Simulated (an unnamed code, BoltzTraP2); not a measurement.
# Li3SI (invented, antiperovskite type): deformation potentials from strained cells

Wanted: volume and shear deformation potentials of Li3SI (invented, antiperovskite type), with elastic constants from the same runs. The cell was relaxed beforehand at this level; its volume lies 30.3 % under that of the starting entry.

Program: the unnamed code. Level of theory: DFT LDA, scalar-relativistic, plane waves, PAW. Results are calculated unless marked as measured.

**1. The starting structure**

The structure is cubic, space group Pm-3m (No. 221). The conventional cell has a = 4.610 Å, b = 4.610 Å, c = 4.610 Å, α = 90.00°, β = 90.00°, γ = 90.00°. Nearest to I lie 12 Li at 3.26 Å. S has 6 Li at 2.31 Å nearest. Nearest to Li lie 2 S at 2.31 Å and 8 Li at 3.26 Å and 4 I at 3.26 Å. Farther neighbours and most contacts between anions are not listed.

**2. Tighter thresholds**

The runs that follow take small differences, which need a base closer to rest than an ordinary relaxation gives.

File input.yaml:

```yaml
crystal:
  lattice:
    - [4.6102669576, 0.0, 0.0]
    - [0.0, 4.6102669576, 0.0]
    - [0.0, 0.0, 4.6102669576]
  atoms:
    - { symbol: I, position: [0.0, 0.0, 0.0] }
    - { symbol: S, position: [0.5, 0.5, 0.5] }
    - { symbol: Li, position: [0.5, 0.5, 0.0] }
    - { symbol: Li, position: [0.5, 0.0, 0.5] }
    - { symbol: Li, position: [0.0, 0.5, 0.5] }
kpoints:
  mp_grid: { grid: [6, 6, 6] }
hamiltonian:
  xc: lda
scf:
  occupations: { method: fixed }
output:
  forces: true
  stress: true
  eigenvalues: true
relax:
  adjacent_minimum: "off"
  f_tol: 0.001
  max_steps: 60
  cell: { stress_tol: 0.01 }
```

Launch:

```sh
$ dft run input.yaml --threads 4 --pin off --max-ram 9216MiB --backend cpu --events-out ev --progress --plain --runs-dir out
```

Numbers of over 12 decimals in the logs are rounded to 6 here.

Output:

```text
Engine: dft, aarch64-unknown-linux-gnu
Pseudopotentials: kind: paw
Pseudopotential: I, paw, valence charge 17, recommended cutoff 420 eV (normal), I.paw
Pseudopotential: S, paw, valence charge 6, recommended cutoff 420 eV (normal), S.paw
Pseudopotential: Li, paw, valence charge 3, recommended cutoff 420 eV (normal), Li.paw
Functional definition: SPW92
  exchange = slater_x
  correlation = pw_c
[...]
F+E_penalty+E_count = -8836.67606223 eV   max|allowed force component| = 4.132e-30 eV/Å   (the final SCF, on the basis selected at the relaxed cell)
  cell:  # Å, volume = 97.9638 Å³
    - [4.609869, 0, 0]
    - [0, 4.609869, 0]
    - [0, 0, 4.609869]
  atoms:
    - { symbol: I, position: [0, 0, 0] }
    - { symbol: S, position: [0.5, 0.5, 0.5] }
    - { symbol: Li, position: [0.5, 0.5, 0.0] }
    - { symbol: Li, position: [0.5, 0, 0.5] }
    - { symbol: Li, position: [0, 0.5, 0.5] }
[key lines of the parts left out:]
SCF converged after 6 iterations
Free energy (F): -8836.676062 eV
Fermi energy:    3.541488 eV
P = ⅓ Tr σ = -0.0046 GPa (-0.046 kbar)
```

The job ended after 1.9 s (4 threads of Arm Neoverse V2, shared host; peak memory 0.4 GiB).

Little changed from the start: no atom moved by 0.005 Å and no cell edge by 0.1 %.

This step gave:

```yaml
free_energy: -8836.6761 eV
pressure: -0.004609 GPa
energy_per_atom: -1767.3352 eV
volume_per_atom: 19.59 Å³
vbm_k: 0, -0.5, -0.5
cbm_k: 0, -0.5, -0.5
gap_on_the_ground_state_mesh: 3.226 eV
direct_gap_on_the_ground_state_mesh: 3.226 eV
```

**3. Curvature at the band edges**

Central differences along 13 directions give the curvature at each extremum. Two step lengths are used, which the caption names.

File input.yaml:

```yaml
crystal:
  lattice:
    - [4.6098687129, 0.0, 0.0]
    - [0.0, 4.6098687129, 0.0]
    - [0.0, 0.0, 4.6098687129]
  atoms:
    - { symbol: I, position: [0.0, 0.0, 0.0] }
    - { symbol: S, position: [0.5, 0.5, 0.5] }
    - { symbol: Li, position: [0.5, 0.5, 0.0] }
    - { symbol: Li, position: [0.5, 0.0, 0.5] }
    - { symbol: Li, position: [0.0, 0.5, 0.5] }
kpoints:
  mp_grid: { grid: [6, 6, 6] }
hamiltonian:
  xc: lda
scf:
  occupations: { method: gaussian, width: 0.01 }
  n_extra_bands: 11
output:
  eigenvalues: true
  eigenstates:
    kpoints:
      - [0.0, -0.5, -0.5]
      - [0.005869467, -0.5, -0.5]
      - [0.0, -0.494130533, -0.5]
      - [0.0, -0.5, -0.494130533]
      - [0.00415034, -0.49584966, -0.5]
      - [0.00415034, -0.50415034, -0.5]
      - [0.00415034, -0.5, -0.49584966]
      - [0.00415034, -0.5, -0.50415034]
      [... 151 more points cut here ...]
checkpoint:
  read: start.run
  write: ck
  compress: false
  write_wavefunctions: false
  write_every: 100000
```

Output:

```text
[...]
Crystal: 5 atoms, lattice volume = 97.964 Å³
Basis set: ecut = 420 eV, 1935 PW (Γ)
Bands: 27, of which v1, the nominal top of the filled ones, is band 16 counted from 1 (15 counted from 0)
Symmetry: 48 space group operations
[...]
k-points: 20 of 216
[...]
--- Band table (eV; the first three rows and the last of 20) ---
  k-point 0: bands = [... 12 lower, 1.1232, 3.2790, 3.2790, 3.2790, 7.3604, 8.0960, 8.0960, 11.8381, ... 7 higher]
  k-point 1: bands = [... 12 lower, 1.2498, 2.8852, 3.1299, 3.1299, 7.8528, 8.1238, 8.7079, 10.7894, ... 7 higher]
  k-point 2: bands = [... 12 lower, 1.6064, 2.2672, 2.7183, 2.7183, 8.1851, 8.7492, 10.2760, 10.3562, ... 7 higher]
  k-point 19: bands = [... 12 lower, 1.0630, 2.1504, 2.1504, 2.1504, 10.3179, 10.3179, 10.3179, 10.8093, ... 7 higher]
[key lines of the parts left out:]
SCF converged after 2 iterations
Free energy (F): -8836.676062 eV
Fermi energy:    5.154261 eV
```

Wall time 3.4 s (4 threads); peak memory 0.46 GiB.

Numbers from this step:

| Quantity | Value |
| --- | --- |
| gap | 3.225 eV |
| least direct gap at the extrema | 3.225 eV |

Principal masses from central differences at 0.008 and 0.03 1/Å; none where several bands meet, where no mass tensor could be fitted or where the gap at the point is too small for a parabola. Band extrema:

| band | point | k1 | k2 | k3 | valleys in the zone | degeneracy | E - E_VBM (eV) | direct gap there (eV) | m1 (m_e) | m2 (m_e) | m3 (m_e) | DOS mass of one valley (m_e) | conductivity mass (m_e) | non-parabolicity (1/eV) |
| --- | --- | --- | --- | --- | --- | --- | --- | --- | --- | --- | --- | --- | --- | --- |
| conduction | M | 0 | -0.5 | -0.5 | 3 | 1 | 3.225 | 3.225 | 0.196 | 0.442 | 0.442 | 0.337 | 0.311 | - |
| conduction | Γ | 0 | 0 | 0 | 1 | 1 | 3.819 | 4.081 | 0.312 | 0.312 | 0.312 | 0.312 | 0.312 | - |
| valence | M | 0 | -0.5 | -0.5 | 3 | 2 | 0 | 3.225 | - | - | - | - | - | - |

The refined gap is 3.225 eV, within a few meV of the value on the ground-state mesh. Spin–orbit coupling is left out, and with these heavy atoms it can move the edges and change the masses.

**4. Strained cell: uniform, +0.5 %**

Uniform scaling of the cell gives the volume potentials and the stiffness against it.

The cell differs from the one that the last finished run ended in (a 4.610 → 4.633 Å, b 4.610 → 4.633 Å, c 4.610 → 4.633 Å).

File input.yaml:

```yaml
crystal:
  lattice:
    - [4.6329180564, 0.0, 0.0]
    - [0.0, 4.6329180564, 0.0]
    - [0.0, 0.0, 4.6329180564]
  atoms:
    - { symbol: I, position: [0.0, 0.0, 0.0] }
    - { symbol: S, position: [0.5, 0.5, 0.5] }
    - { symbol: Li, position: [0.5, 0.5, 0.0] }
    - { symbol: Li, position: [0.5, 0.0, 0.5] }
    - { symbol: Li, position: [0.0, 0.5, 0.5] }
kpoints:
  mp_grid: { grid: [4, 4, 4] }
hamiltonian:
  xc: lda
scf:
  occupations: { method: gaussian, width: 0.01 }
  n_extra_bands: 8
output:
  forces: true
  stress: true
  eigenvalues: true
  eigenstates:
    kpoints:
      - [0.0, 0.5, 0.5]
      - [0.5, 0.0, 0.5]
      - [0.5, 0.5, 0.0]
      - [0.0, 0.0, 0.0]
      - [0.0, 0.5, 0.5]
      - [0.5, 0.0, 0.5]
      - [0.5, 0.5, 0.0]
  write_potential: true
  volumetric_format: npy
```

Output:

```text
[...]
Crystal: 5 atoms, lattice volume = 99.441 Å³
Basis set: ecut = 420 eV, 1935 PW (Γ)
Bands: 24, of which v1, the nominal top of the filled ones, is band 16 counted from 1 (15 counted from 0)
Symmetry: 48 space group operations
[...]
k-points: 10 of 64
[...]
k-point 0: bands = [... 12 lower, 1.0368, 3.1444, 3.1444, 3.1444, 7.1594, 7.9688, 7.9688, 11.6924, ... 4 higher]
  k-point 1: bands = [... 12 lower, 1.3115, 2.4346, 2.8247, 2.8247, 8.0314, 8.0902, 9.2677, 10.3330, ... 4 higher]
  k-point 2: bands = [... 12 lower, 1.9245, 1.9245, 2.1544, 2.1544, 8.1037, 9.1612, 10.4039, 10.4039, ... 4 higher]
  k-point 9: bands = [... 12 lower, 0.9804, 2.0401, 2.0401, 2.0401, 10.1289, 10.1289, 10.1289, 10.6268, ... 4 higher]
[key lines of the parts left out:]
SCF converged after 6 iterations
Free energy (F): -8836.672317 eV
Fermi energy:    5.021657 eV
P = ⅓ Tr σ = -0.4626 GPa (-4.626 kbar)
```

It took 0.74 s on 4 threads; peak memory 0.35 GiB.

A gap read on the k-mesh alone can miss the band edges.

From the run's Fermi level; bands 1 to 16 are filled. Levels at the listed points:

```
 k1   k2   k3  band 14 (eV)  band 15 (eV)  band 16 (eV)  band 17 (eV)  band 18 (eV)  band 19 (eV)
  0  0.5  0.5        -2.615        -1.621        -1.621         1.621         3.304         3.484
0.5    0  0.5        -2.615        -1.621        -1.621         1.621         3.304         3.484
0.5  0.5    0        -2.615        -1.621        -1.621         1.621         3.304         3.484
  0    0    0        -1.877        -1.877        -1.877         2.138         2.947         2.947
  0  0.5  0.5        -2.615        -1.621        -1.621         1.621         3.304         3.484
0.5    0  0.5        -2.615        -1.621        -1.621         1.621         3.304         3.484
0.5  0.5    0        -2.615        -1.621        -1.621         1.621         3.304         3.484
```

The pressure is -0.46 GPa.

**5. Strained cell: uniform, -0.5 %**

The same strain reversed: the difference of the two runs gives the linear term.

The cell differs from the one that the last finished run ended in (a 4.633 → 4.587 Å, b 4.633 → 4.587 Å, c 4.633 → 4.587 Å).

Changes to input.yaml since step 4:

```diff
@@ -2,5 +2,5 @@
   lattice:
-    - [4.6329180564, 0.0, 0.0]
-    - [0.0, 4.6329180564, 0.0]
-    - [0.0, 0.0, 4.6329180564]
+    - [4.5868193693, 0.0, 0.0]
+    - [0.0, 4.5868193693, 0.0]
+    - [0.0, 0.0, 4.5868193693]
   atoms:
```

Output:

```text
[...]
Crystal: 5 atoms, lattice volume = 96.502 Å³
Basis set: ecut = 420 eV, 1863 PW (Γ)
Bands: 24, of which v1, the nominal top of the filled ones, is band 16 counted from 1 (15 counted from 0)
Symmetry: 48 space group operations
[...]
k-points: 10 of 64
[...]
k-point 0: bands = [... 12 lower, 1.2118, 3.4178, 3.4178, 3.4178, 7.5670, 8.2263, 8.2263, 11.9867, ... 4 higher]
  k-point 1: bands = [... 12 lower, 1.4965, 2.6847, 3.0811, 3.0811, 8.2786, 8.4778, 9.6054, 10.6236, ... 4 higher]
  k-point 2: bands = [... 12 lower, 2.1273, 2.1273, 2.3850, 2.3850, 8.3380, 9.5479, 10.7232, 10.7232, ... 4 higher]
  k-point 9: bands = [... 12 lower, 1.1500, 2.2612, 2.2612, 2.2612, 10.5120, 10.5120, 10.5120, 10.9956, ... 4 higher]
[key lines of the parts left out:]
SCF converged after 6 iterations
Free energy (F): -8836.672185 eV
Fermi energy:    5.289942 eV
P = ⅓ Tr σ = 0.5013 GPa (5.013 kbar)
```

Wall time 0.73 s (4 threads); peak memory 0.35 GiB; 2.2 s of CPU time.

From the run's Fermi level; bands 1 to 16 are filled. Levels at the listed points:

```
 k1   k2   k3  band 14 (eV)  band 15 (eV)  band 16 (eV)  band 17 (eV)  band 18 (eV)  band 19 (eV)
  0  0.5  0.5        -2.636        -1.605        -1.605         1.605         3.368          3.46
0.5    0  0.5        -2.636        -1.605        -1.605         1.605         3.368          3.46
0.5  0.5    0        -2.636        -1.605        -1.605         1.605         3.368          3.46
  0    0    0        -1.872        -1.872        -1.872         2.277         2.936         2.936
  0  0.5  0.5        -2.636        -1.605        -1.605         1.605         3.368          3.46
0.5    0  0.5        -2.636        -1.605        -1.605         1.605         3.368          3.46
0.5  0.5    0        -2.636        -1.605        -1.605         1.605         3.368          3.46
```

The pressure is 0.50 GPa.

The run ends at a pressure of 0.50 GPa.

**6. Strained cell: along z, +0.5 %**

A stretch along z lowers the symmetry: it can split degenerate edges and shift valleys on the z axis against those on x and y.

The cell differs from the one that the last finished run ended in (a 4.587 → 4.610 Å, b 4.587 → 4.610 Å, c 4.587 → 4.633 Å).

Changes to input.yaml since step 5:

```diff
@@ -2,5 +2,5 @@
   lattice:
-    - [4.5868193693, 0.0, 0.0]
-    - [0.0, 4.5868193693, 0.0]
-    - [0.0, 0.0, 4.5868193693]
+    - [4.6098687129, 0.0, 0.0]
+    - [0.0, 4.6098687129, 0.0]
+    - [0.0, 0.0, 4.6329180564]
   atoms:
```

Output:

```text
[...]
Crystal: 5 atoms, lattice volume = 98.454 Å³
Basis set: ecut = 420 eV, 1935 PW (Γ)
Bands: 24, of which v1, the nominal top of the filled ones, is band 16 counted from 1 (15 counted from 0)
Symmetry: 16 space group operations
[...]
k-points: 18 of 64
[...]
k-point 0: bands = [... 12 lower, 1.1014, 3.2315, 3.2315, 3.2397, 7.2931, 8.0383, 8.0694, 11.7750, ... 4 higher]
  k-point 1: bands = [... 12 lower, 1.3768, 2.5248, 2.9058, 2.9058, 8.1263, 8.2195, 9.3471, 10.4468, ... 4 higher]
  k-point 2: bands = [... 12 lower, 1.9876, 1.9876, 2.2328, 2.2328, 8.1917, 9.2948, 10.5340, 10.5340, ... 4 higher]
  k-point 17: bands = [... 12 lower, 1.0465, 2.1115, 2.1115, 2.1155, 10.2163, 10.2740, 10.2740, 10.7310, ... 4 higher]
[key lines of the parts left out:]
SCF converged after 6 iterations
Free energy (F): -8836.673989 eV
Fermi energy:    5.103075 eV
P = ⅓ Tr σ = -0.1541 GPa (-1.541 kbar)
```

The job ended after 0.95 s (4 threads; peak memory 0.38 GiB).

From the run's Fermi level; bands 1 to 16 are filled. Levels at the listed points:

```
 k1   k2   k3  band 14 (eV)  band 15 (eV)  band 16 (eV)  band 17 (eV)  band 18 (eV)  band 19 (eV)
  0  0.5  0.5         -2.61        -1.606        -1.603         1.632         3.339         3.494
0.5    0  0.5         -2.61        -1.606        -1.603         1.632         3.339         3.494
0.5  0.5    0        -2.625        -1.617        -1.617         1.603          3.32          3.46
  0    0    0        -1.872        -1.872        -1.863          2.19         2.935         2.966
  0  0.5  0.5         -2.61        -1.606        -1.603         1.632         3.339         3.494
0.5    0  0.5         -2.61        -1.606        -1.603         1.632         3.339         3.494
0.5  0.5    0        -2.625        -1.617        -1.617         1.603          3.32          3.46
```

At this level the gap is 3.21 eV on the k-mesh of the self-consistent run, which can miss the band edges.

**7. Strained cell: along z, -0.5 %**

The same strain reversed: the difference of the two runs gives the linear term.

The cell differs from the one that the last finished run ended in (c 4.633 → 4.587 Å).

Changes to input.yaml since step 6:

```diff
@@ -4,3 +4,3 @@
     - [0.0, 4.6098687129, 0.0]
-    - [0.0, 0.0, 4.6329180564]
+    - [0.0, 0.0, 4.5868193693]
   atoms:
```

Output:

```text
[...]
Crystal: 5 atoms, lattice volume = 97.474 Å³
Basis set: ecut = 420 eV, 1919 PW (Γ)
Bands: 24, of which v1, the nominal top of the filled ones, is band 16 counted from 1 (15 counted from 0)
Symmetry: 16 space group operations
[...]
k-points: 18 of 64
[...]
k-point 0: bands = [... 12 lower, 1.1671, 3.3201, 3.3280, 3.3280, 7.4289, 8.1238, 8.1555, 11.8579, ... 4 higher]
  k-point 1: bands = [... 12 lower, 1.4294, 2.5918, 2.9977, 2.9977, 8.1818, 8.3461, 9.5230, 10.5075, ... 4 higher]
  k-point 2: bands = [... 12 lower, 2.0624, 2.0624, 2.3045, 2.3045, 8.2483, 9.4105, 10.5904, 10.5904, ... 4 higher]
  k-point 17: bands = [... 12 lower, 1.0980, 2.1840, 2.1877, 2.1877, 10.3630, 10.3630, 10.4214, 10.8624, ... 4 higher]
[key lines of the parts left out:]
SCF converged after 6 iterations
Free energy (F): -8836.673946 eV
Fermi energy:    5.198616 eV
P = ⅓ Tr σ = 0.1671 GPa (1.671 kbar)
```

It took 0.93 s on 4 threads; peak memory 0.38 GiB.

From the run's Fermi level; bands 1 to 16 are filled. Levels at the listed points:

```csv
k1,k2,k3,band 14 (eV),band 15 (eV),band 16 (eV),band 17 (eV),band 18 (eV),band 19 (eV)
0,0.5,0.5,-2.634,-1.616,-1.613,1.601,3.341,3.456
0.5,0,0.5,-2.634,-1.616,-1.613,1.601,3.341,3.456
0.5,0.5,0,-2.618,-1.601,-1.601,1.631,3.36,3.493
0,0,0,-1.879,-1.871,-1.871,2.23,2.925,2.957
0,0.5,0.5,-2.634,-1.616,-1.613,1.601,3.341,3.456
0.5,0,0.5,-2.634,-1.616,-1.613,1.601,3.341,3.456
0.5,0.5,0,-2.618,-1.601,-1.601,1.631,3.36,3.493
```

The run ends at a pressure of 0.17 GPa.

**8. Strained cell: shear along [111], +0.5 %**

A shear along [111] gives the trigonal potential and C44.

The cell differs from the one that the last finished run ended in (c 4.587 → 4.610 Å, α 90.0 → 89.4°, β 90.0 → 89.4°, γ 90.0 → 89.4°).

Changes to input.yaml since step 7:

```diff
@@ -2,5 +2,5 @@
   lattice:
-    - [4.6098687129, 0.0, 0.0]
-    - [0.0, 4.6098687129, 0.0]
-    - [0.0, 0.0, 4.5868193693]
+    - [4.6098687129, 0.0230493436, 0.0230493436]
+    - [0.0230493436, 4.6098687129, 0.0230493436]
+    - [0.0230493436, 0.0230493436, 4.6098687129]
   atoms:
```

Output:

```text
[...]
Crystal: 5 atoms, lattice volume = 97.956 Å³
Basis set: ecut = 420 eV, 1899 PW (Γ)
Bands: 24, of which v1, the nominal top of the filled ones, is band 16 counted from 1 (15 counted from 0)
Symmetry: 12 space group operations
[...]
k-points: 13 of 64
[...]
k-point 0: bands = [... 12 lower, 1.1526, 3.2246, 3.3085, 3.3085, 7.3605, 8.0977, 8.0977, 11.8179, ... 4 higher]
  k-point 1: bands = [... 12 lower, 1.4153, 2.5565, 2.9406, 2.9668, 8.1554, 8.2821, 9.4348, 10.4333, ... 4 higher]
  k-point 2: bands = [... 12 lower, 2.0282, 2.0336, 2.2546, 2.2833, 8.2216, 9.3492, 10.4859, 10.6446, ... 4 higher]
  k-point 12: bands = [... 12 lower, 1.0694, 2.1292, 2.1610, 2.1610, 10.2162, 10.3705, 10.3705, 10.7057, ... 4 higher]
[key lines of the parts left out:]
SCF converged after 6 iterations
Free energy (F): -8836.672809 eV
Fermi energy:    5.163979 eV
P = ⅓ Tr σ = 0.0084 GPa (0.084 kbar)
```

Elapsed: 0.83 s, on 4 threads; peak memory 0.36 GiB; 2.5 s of CPU time.

From the run's Fermi level; bands 1 to 16 are filled. Levels at the listed points:

```csv
k1,k2,k3,band 14 (eV),band 15 (eV),band 16 (eV),band 17 (eV),band 18 (eV),band 19 (eV)
0,0.5,0.5,-2.634,-1.637,-1.603,1.603,3.304,3.467
0.5,0,0.5,-2.634,-1.637,-1.603,1.603,3.304,3.467
0.5,0.5,0,-2.634,-1.637,-1.603,1.603,3.304,3.467
0,0,0,-1.939,-1.855,-1.855,2.196,2.934,2.934
0,0.5,0.5,-2.634,-1.637,-1.603,1.603,3.304,3.467
0.5,0,0.5,-2.634,-1.637,-1.603,1.603,3.304,3.467
0.5,0.5,0,-2.634,-1.637,-1.603,1.603,3.304,3.467
```

The run ends at a pressure of 0.01 GPa.

(Part 1 of 2 ends here.)

[Launcher and loader lines and one remark on files are left out of these logs.]

[Logs are printed without paths, hosts, clocks, repeated set-up lines and the standing remarks that a program may print on its own settings, such as how far it seeks lower states.]

[Hosts, paths, dates, database ids (printed as entryN), source tags and the programs' standing remarks are cut or masked in the printed files.]
